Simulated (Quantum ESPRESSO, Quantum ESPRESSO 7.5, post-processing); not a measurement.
**In2S2, 1 layer: a series in the field along the normal**

Wanted: a table for In2S2, 1 layer against the field along the normal, and what can be fitted to it.

Program: Quantum ESPRESSO 7.5. Level of theory: plane-wave DFT, PBE, GBRV ultrasoft pseudopotentials (geometry by pw.x at PBE-D3(BJ), GBRV ultrasoft). Results are calculated unless marked as measured.

Most raw output is cut from this account.

**1. The starting structure**

The cell holds 4 atoms: 2 S and 2 In. Cell: a = 3.900 Å, b = 3.900 Å, c = 22.013 Å, α = 90.0°, β = 90.0°, γ = 120.0°. It derives from In2S2. Vacuum lies along c.

Set-up: Cell and atoms are relaxed without a field with a D3(BJ) correction and then held. Sawtooth field with dipole correction, 17 Å of vacuum in the starting cell, Fermi-Dirac smearing of 0.002 Ry; bands along a path at each field.

Members -0.05, 0.1, -0.1, 0.2, -0.2, 0.3 and -0.3 took the same steps and show in the table alone.

**2. Relaxing cell and ions of the reference**

What the set-up leaves free in this member is relaxed.

ref.relax.in reads:

```
&control
  prefix = 'ref.relax'
  outdir = './out'
  pseudo_dir = './pseudo'
  nstep = 80
  forc_conv_thr = 0.0004
  calculation = 'vc-relax'
  etot_conv_thr = 1e-06
/
&system
  ibrav = 0
  nat = 4
  ntyp = 2
  ecutwfc = 50
  ecutrho = 250
  vdw_corr = 'grimme-d3'
  dftd3_version = 4
  occupations = 'smearing'
  smearing = 'fd'
  degauss = 0.004
/
&electrons
  conv_thr = 1e-09
  mixing_beta = 0.4
  electron_maxstep = 120
  mixing_mode = 'plain'
/
&ions
/
&cell
  cell_dofree = '2Dxy'
  press_conv_thr = 0.3
/
ATOMIC_SPECIES
  S   32.0600  s_pbe_v1.4.uspp.F.UPF
  In  114.8180  in_pbe_v1.4.uspp.F.UPF
CELL_PARAMETERS angstrom
  3.90000000000000 0.00000000000000 0.00000000000000
  -1.95000000000000 3.37749907475931 0.00000000000000
  0.00000000000000 0.00000000000000 22.01255609824004
ATOMIC_POSITIONS crystal
  S   0.333333333300 0.666666666700 0.386143252154
  In  0.000000000000 0.000000000000 0.435491362581
  In  0.000000000000 0.000000000000 0.564508637419
  S   0.333333333300 0.666666666700 0.613856747846
K_POINTS automatic
  12 12 1 0 0 0
```

On the command line:

```
OMP_NUM_THREADS=1 mpirun -n 4 pw.x -nk 4 -in ref.relax.in > ref.relax.out
```

Run time: 8.1 min. Hardware: 4 MPI ranks of Arm Neoverse V2, shared host; peak memory 0.99 GiB; 32 min of CPU time.

The steps of the relaxation:

```tsv
step	energy less that of the first step (eV)	largest force (eV/Å)	volume (Å³)
1	0.0000	0.7754	289.95
2	-0.0336	0.4309	290.54
3	-0.0514	0.1712	291.02
4	-0.0532	0.1028	290.95
5	-0.0549	0.1291	290.62
6	-0.0569	0.1404	290.09
7	-0.0597	0.1203	289.11
8	-0.0622	0.0458	287.32
9	-0.0626	0.0308	286.87
10	-0.0627	0.0296	286.57
11	-0.0629	0.0374	286.35
12	-0.0630	0.0329	286.11
13	-0.0631	0.0144	285.74
14	-0.0631	0.0032	285.64
15	-0.0631	0.0004	285.64
16	-0.0626	0.0005	285.64
```

```tsv
cell as run	before	after	change
a (Å)	3.900	3.871	-0.7 %
b (Å)	3.900	3.871	-0.7 %
```

The atoms that moved most (Å, along periodic axes as changes of fractional coordinates times the final cell, across vacuum about the mean position):

```tsv
atom	dx	dy	dz	length
S1	0.000	0.000	-0.087	0.087
S4	0.000	0.000	0.087	0.087
In2	0.000	0.000	0.021	0.021
In3	0.000	0.000	-0.021	0.021
```

Final coordinates:

```xyz
4
Lattice="3.8709 0.0000 0.0000 -1.9354 3.3523 0.0000 0.0000 0.0000 22.0126" Properties=species:S:1:pos:R:3
S     0.0000    2.2348    8.4134
In    0.0000    0.0000    9.6077
In    0.0000    0.0000   12.4048
S     0.0000    2.2348   13.5992
```

 The last row is no step: it is a fresh SCF in the final cell with a new plane-wave basis, +0 meV from the row before.

Numbers from this step:

- free energy: -4290.8535 eV
- Fermi energy: -0.9158 eV

**3. SCF with pw.x, 0 V/Å**

The self-consistent run of this member.

Level of this step: plane-wave DFT, PBE, GBRV ultrasoft pseudopotentials (Quantum ESPRESSO 7.5).

m0.scf.in reads:

```
&control
  prefix = 'm0.scf'
  outdir = './out'
  pseudo_dir = './pseudo'
  calculation = 'scf'
  tprnfor = .true.
  tefield = .true.
  dipfield = .true.
/
&system
  ibrav = 0
  nat = 4
  ntyp = 2
  ecutwfc = 40
  ecutrho = 200
  occupations = 'smearing'
  smearing = 'fd'
  degauss = 0.002
  edir = 3
  emaxpos = 0.97
  eopreg = 0.04
  eamp = 0.0
  nbnd = 25
/
&electrons
  conv_thr = 1e-09
  mixing_beta = 0.4
  electron_maxstep = 120
  mixing_mode = 'plain'
/
ATOMIC_SPECIES
  S   32.0600  s_pbe_v1.4.uspp.F.UPF
  In  114.8180  in_pbe_v1.4.uspp.F.UPF
CELL_PARAMETERS angstrom
  3.87086166500000 0.00000000000000 0.00000000000000
  -1.93543083300000 3.35226453700000 0.00000000000000
  0.00000000000000 0.00000000000000 22.01255609800000
ATOMIC_POSITIONS crystal
  S   0.333333333300 0.666666666700 0.382207620500
  In  0.000000000000 0.000000000000 0.436465099200
  In  0.000000000000 0.000000000000 0.563534900800
  S   0.333333333300 0.666666666700 0.617792379500
K_POINTS automatic
  6 6 1 0 0 0
```

On the command line:

```
OMP_NUM_THREADS=1 mpirun -n 4 pw.x -nk 2 -in m0.scf.in > m0.scf.out
```

Run time: 30 s. Hardware: 4 MPI ranks; peak memory 0.48 GiB; 2 min of CPU time.

Numbers from this step:

* free energy: -4289.9228 eV
* Fermi energy: -0.6342 eV
* dipole along the normal: 0 e·Å
* valence top, on the run's zero: -1.936 eV
* conduction bottom, on the run's zero: -0.07694 eV
* gap by band count: 1.860 eV

**4. Electrostatic potential, 0 V/Å**

plot_num = 11 writes the bare and Hartree potential, from which vacuum levels or, in a crystal, the mean potential are read.

m0.pot.in reads:

```
&inputpp
  prefix = 'm0.scf'
  outdir = './out'
  filplot = 'm0.pot.dat'
  plot_num = 11
/
```

On the command line:

```
OMP_NUM_THREADS=1 mpirun -n 4 pp.x -in m0.pot.in > m0.pot.out
```

The job ended after 1.1 s (4 MPI ranks; peak memory 0.11 GiB; 3.9 s of CPU time).

This step gave:

* slope of the potential above: 3.14e-5 eV/Å
* upper vacuum line continued to the top atoms, over the valence top: 6.408 eV
* slope of the potential below: -2.65e-5 eV/Å
* lower vacuum line continued to the bottom atoms, over the valence top: 6.408 eV
* vacuum level at the upper face over the valence top of the mesh: 6.408 eV
* vacuum level at the lower face over the valence top of the mesh: 6.408 eV

Electrostatic potential energy of an electron, with the sawtooth; zero at the highest filled level of the SCF mesh. Table of potential energy, planar mean by z:

```tsv
z (Å)	potential energy, planar mean (eV)
0	6.41
1	6.41
2	6.41
3	6.41
4	6.41
5	6.41
6	6.39
7	5.95
8	-2.59
9	-7.91
10	-6.94
11	3.04
12	-6.76
13	-7.92
14	-2.84
15	5.93
16	6.39
17	6.41
18	6.41
19	6.41
20	6.41
21	6.41
```

**5. Band structure, 0 V/Å**

Bands along a path place the edges.

m0.bands.in, as its differences from the input of step 3:

```diff
@@ -1,7 +1,6 @@
 &control
-  prefix = 'm0.scf'
+  prefix = 'm0.bands'
   outdir = './out'
   pseudo_dir = './pseudo'
-  calculation = 'scf'
-  tprnfor = .true.
+  calculation = 'bands'
   tefield = .true.
@@ -25,6 +24,6 @@
 &electrons
-  conv_thr = 1e-09
+  conv_thr = 1e-07
   mixing_beta = 0.4
   electron_maxstep = 120
-  mixing_mode = 'plain'
+  mixing_mode = 'local-TF'
 /
@@ -42,3 +41,7 @@
   S   0.333333333300 0.666666666700 0.617792379500
-K_POINTS automatic
-  6 6 1 0 0 0
+K_POINTS crystal_b
+4
+  0.0000000000 0.0000000000 0.0000000000 10
+  0.5000000000 0.0000000000 0.0000000000 10
+  0.3333333333 0.3333333333 0.0000000000 10
+  0.0000000000 0.0000000000 0.0000000000 1
```

On the command line:

```
cp -r out/m0.scf.save out/m0.bands.save
cp out/m0.scf.xml out/m0.bands.xml
OMP_NUM_THREADS=1 mpirun -n 4 pw.x -nk 4 -in m0.bands.in > m0.bands.out
```

The job ended after 24 s (4 MPI ranks; peak memory 0.4 GiB).

Numbers from this step:

* valence top, on the run's zero: -1.933 eV
* conduction bottom, on the run's zero: -0.07693 eV
* gap by band count: 1.856 eV

Band numbers count within the set of bands kept for display. The electronic bands at the labelled points (eV, zero at the highest filled level of the SCF mesh; v1 is the highest filled band, c1 the lowest empty one):

```tsv
point	v4	v3	v2	v1	c1	c2	c3	c4
Γ	-0.71	-0.64	-0.64	-0.09	1.86	3.30	5.63	5.63
halfway	-1.83	-1.25	-1.13	-0.04	3.02	3.30	5.18	5.21
M	-1.71	-1.61	-1.55	-0.81	2.45	2.76	4.48	4.95
halfway	-2.35	-1.97	-1.45	-0.80	2.79	3.24	4.71	5.07
K	-2.94	-1.78	-1.38	-0.89	2.74	3.55	4.28	5.31
halfway	-1.77	-1.75	-1.55	-0.08	3.29	3.62	4.85	5.58
Γ	-0.71	-0.64	-0.64	-0.09	1.86	3.30	5.63	5.63
```

Along this path the valence top lies between K and Γ and the conduction bottom at Γ.

**6. SCF with pw.x, 0.05 V/Å**

m1.scf.in, as its differences from the input of step 3:

```diff
@@ -1,3 +1,3 @@
 &control
-  prefix = 'm0.scf'
+  prefix = 'm1.scf'
   outdir = './out'
@@ -21,3 +21,3 @@
   eopreg = 0.04
-  eamp = 0.0
+  eamp = 0.00097235
   nbnd = 25
@@ -29,2 +29,3 @@
   mixing_mode = 'plain'
+  startingpot = 'file'
 /
```

On the command line:

```
cp -r out/m0.scf.save out/m1.scf.save
OMP_NUM_THREADS=1 mpirun -n 4 pw.x -nk 2 -in m1.scf.in > m1.scf.out
```

Run time: 24 s. Hardware: 4 MPI ranks; peak memory 0.38 GiB; 95 s of CPU time.

Read from the output:

| Property | Result |
| --- | --- |
| free energy | -4289.9235 eV |
| Fermi energy | -0.7223 eV |
| dipole along the normal | 0.02438 e·Å |
| valence top, on the run's zero | -1.929 eV |
| conduction bottom, on the run's zero | -0.06947 eV |
| gap by band count | 1.859 eV |

**7. Self-consistent run, 0.4 V/Å**

m9.scf.in, as its differences from the input of step 6:

```diff
@@ -1,3 +1,3 @@
 &control
-  prefix = 'm1.scf'
+  prefix = 'm9.scf'
   outdir = './out'
@@ -21,3 +21,3 @@
   eopreg = 0.04
-  eamp = 0.00097235
+  eamp = 0.00777876
   nbnd = 25
```

On the command line:

```
cp -r out/m0.scf.save out/m9.scf.save
OMP_NUM_THREADS=1 mpirun -n 4 pw.x -nk 2 -in m9.scf.in > m9.scf.out
```

Run time: 28 s. Hardware: 4 MPI ranks; peak memory 0.38 GiB.

This step gave:

```
free energy                          : -4289.9619 eV
Fermi energy                         : -0.9026 eV
dipole along the normal              : 0.1952 e·Å
valence top, on the run's zero       : -1.882 eV
conduction bottom, on the run's zero : -0.02541 eV
gap by band count                    : 1.856 eV
```

**8. Self-consistent run, -0.4 V/Å**

m10.scf.in, as its differences from the input of step 7:

```diff
@@ -1,3 +1,3 @@
 &control
-  prefix = 'm9.scf'
+  prefix = 'm10.scf'
   outdir = './out'
@@ -21,3 +21,3 @@
   eopreg = 0.04
-  eamp = 0.00777876
+  eamp = -0.00777876
   nbnd = 25
```

On the command line:

```
cp -r out/m0.scf.save out/m10.scf.save
OMP_NUM_THREADS=1 mpirun -n 4 pw.x -nk 2 -in m10.scf.in > m10.scf.out
```

The job ended after 29 s (4 MPI ranks; peak memory 0.38 GiB; 1.9 min of CPU time).

Read from the output:

- Fermi energy: -1.024 eV
- dipole along the normal: -0.1952 e·Å
- valence top, on the run's zero: -2.003 eV
- conduction bottom, on the run's zero: -0.1471 eV

**9. The series side by side**

The series in one table, energies over the lowest:

```tsv
the field along the normal	dipole (e Å)	gap along the path (eV)	upper vacuum line at the top atoms, over the zero (eV)	lower vacuum line at the bottom atoms, over the zero (eV)	energy (eV)
-0.4 V/Å	-0.1952	1.853	6.741	6.094	0.0000
-0.3 V/Å	-0.1464	1.854	6.656	6.171	0.0171
-0.2 V/Å	-0.09756	1.855	6.572	6.249	0.0293
-0.1 V/Å	-0.04874	1.856	6.489	6.328	0.0366
-0.05 V/Å	-0.02438	1.856	6.448	6.368	0.0384
0 V/Å	0	1.856	6.408	6.408	0.0390
0.05 V/Å	0.02438	1.856	6.368	6.448	0.0384
0.1 V/Å	0.04874	1.856	6.328	6.489	0.0366
0.2 V/Å	0.09756	1.855	6.249	6.572	0.0293
0.3 V/Å	0.1464	1.854	6.171	6.656	0.0171
0.4 V/Å	0.1952	1.853	6.094	6.741	0.0000
```

**10. By hand**

4πα/A = 180.95 × 0.4874 e Å²/V / 12.976 Å² = 6.80 Å.

In linear response the energy changes by −(p₀ + p)E/2: at 0.2 V/Å, −(0.0000 + 0.0976) × 0.2/2 = -0.0098 eV; the runs give -0.0098 eV.

**11. Results**

| Quantity | Value |
| --- | --- |
| 4πα/A from the weak fields | 6.80 Å |
| gap along the path, at -0.4 V/Å and at 0.4 V/Å | 1.85, 1.85 eV |
| upper vacuum line at the top atoms, over the zero, at -0.4 V/Å and at 0.4 V/Å | 6.74, 6.09 eV |
| lower vacuum line at the bottom atoms, over the zero, at -0.4 V/Å and at 0.4 V/Å | 6.09, 6.74 eV |

What this shows: The series holds 11 members; 4πα/A from the weak fields: 6.80 Å (PBE, GBRV ultrasoft). The strongest fields leave the weak-field line by 0.1 % of the induced dipole. From -0.4 V/Å to 0.4 V/Å the gap along the path stays within 0.003 eV. From -0.4 V/Å to 0.4 V/Å the upper vacuum line at the top atoms, over the zero falls from 6.74 to 6.09 eV. From -0.4 V/Å to 0.4 V/Å the lower vacuum line at the bottom atoms, over the zero rises from 6.09 to 6.74 eV. Ions are held; semilocal gaps are too small; in strong fields empty levels can belong to the vacuum.

[Logs are printed without paths, hosts, clocks, repeated set-up lines and the standing remarks that a program may print on its own settings, such as how far it seeks lower states.]

[Hosts, paths, dates, database ids (printed as entryN), source tags and the programs' standing remarks are cut or masked in the printed files.]

[Maps of the electrostatic potential energy from the unnamed code leave out the sawtooth potential of an applied field or a dipole correction, so their vacuum need not be flat; planar profiles and work functions include it.]
